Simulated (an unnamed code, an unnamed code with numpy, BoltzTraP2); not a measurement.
# KNaBr2 (invented, alpha-NaFeO2 type): Seebeck coefficient, 300 K against p-type doping, fitted and tested on a withheld row

System: KNaBr2 (invented, alpha-NaFeO2 type), 1 Na, 1 K and 2 Br in the cell, space group R-3m. Cell as run: a = 7.685, b = 7.685, c = 7.685 Å, angles 33.2, 33.2, 33.2°, 4 atoms. From the study “KNaBr2 (invented, alpha-NaFeO2 type): band edges, effective masses and transport”.

Method: DFT PBEsol, scalar-relativistic, plane waves, PAW (unnamed code). Settings shared by all rows: cutoff 420 eV. Semilocal functionals usually give gaps that are too small, and light masses that are too light along with them. Spin–orbit coupling is left out, which can shift and split bands of the heavier elements. The structure was built on a prototype and is not known to exist; its stability against other structures was not tested.

Boltzmann transport in rigid bands with a constant relaxation time, without phonon drag. Mean of the diagonal.

The table, with one value held back:

| p-type doping (cm⁻³) | Seebeck coefficient, 300 K (μV/K) |
| --- | --- |
| 1.000e17 | 907.7 |
| 1.000e18 | 709.3 |
| 3.000e18 | 614.8 |
| 1.000e19 | ? |
| 3.000e19 | 417.4 |
| 1.000e20 | 316.3 |
| 3.000e20 | 228.0 |
| 1.000e21 | 140.9 |

Q: What Seebeck coefficient, 300 K should the row at p-type doping = 1.000e19 cm⁻³ hold? Fit a suitable law to the other rows.

**Law.** For a non-degenerate semiconductor the Seebeck coefficient moves by (k/e) ln 10 = 198 μV/K for each decade of carriers, a straight line in log10 n. Only rows with |S| over 200 μV/K (a picked bound, near the onset of degeneracy) and past any maximum of |S| are used. In symbols, S = c0 + c1 log10 n, with Seebeck coefficient, 300 K in μV/K.

**Fit.** Least squares on 6 rows: the means are 18.9052 for log10 n and 532.25 for the value; the sums about the means are Sxx = 8.62863 and Sxy = -1691.23. So c1 = Sxy/Sxx = -196.003 and c0 = 532.25 − c1 × 18.9052 = 4237.71.

| p-type doping (cm⁻³) | log10 n | computed | fit | computed − fit |
| --- | --- | --- | --- | --- |
| 1.000e17 | 17 | 907.7 | 905.66 | 2.04 |
| 1.000e18 | 18 | 709.3 | 709.66 | -0.36 |
| 3.000e18 | 18.477 | 614.8 | 616.16 | -1.36 |
| 3.000e19 | 19.477 | 417.4 | 420.16 | -2.76 |
| 1.000e20 | 20 | 316.3 | 317.65 | -1.35 |
| 3.000e20 | 20.477 | 228.0 | 224.16 | 3.84 |

The slope is -196 μV/K a decade, 99 % of the non-degenerate 198.

**Prediction.** At p-type doping = 1.000e19 cm⁻³, log10 n = 19, so the law predicts 513.65 μV/K. The computed value is 511.3 μV/K, 2.35 below the prediction (0.5 % of it). The row lies between fitted rows, so this is an interpolation. The miss is about equal to the rms residual of the fit, 2.25.

Wall times in the study that this comes from, which may hold more runs than are used here (unnamed code, PBEsol, KNaBr2, 4 atoms, k-mesh 6×6×6, cutoff 420 eV), all on 2 threads of Arm Neoverse V2, shared host:

| run | dense mesh | runs | wall time |
| --- | --- | --- | --- |
| SCF | – | 1 | 2.4 s |
| cell relaxation | – | 2 | 10 to 18 s each |
| SCF, dense-mesh levels and bands, from a saved state | 18×18×18 | 1 | 36 s |
| SCF and states at listed k-points, from a saved state | – | 1 | 8.5 s |

[Hosts, paths, dates, database ids (printed as entryN), source tags and the programs' standing remarks are cut or masked in the printed files.]
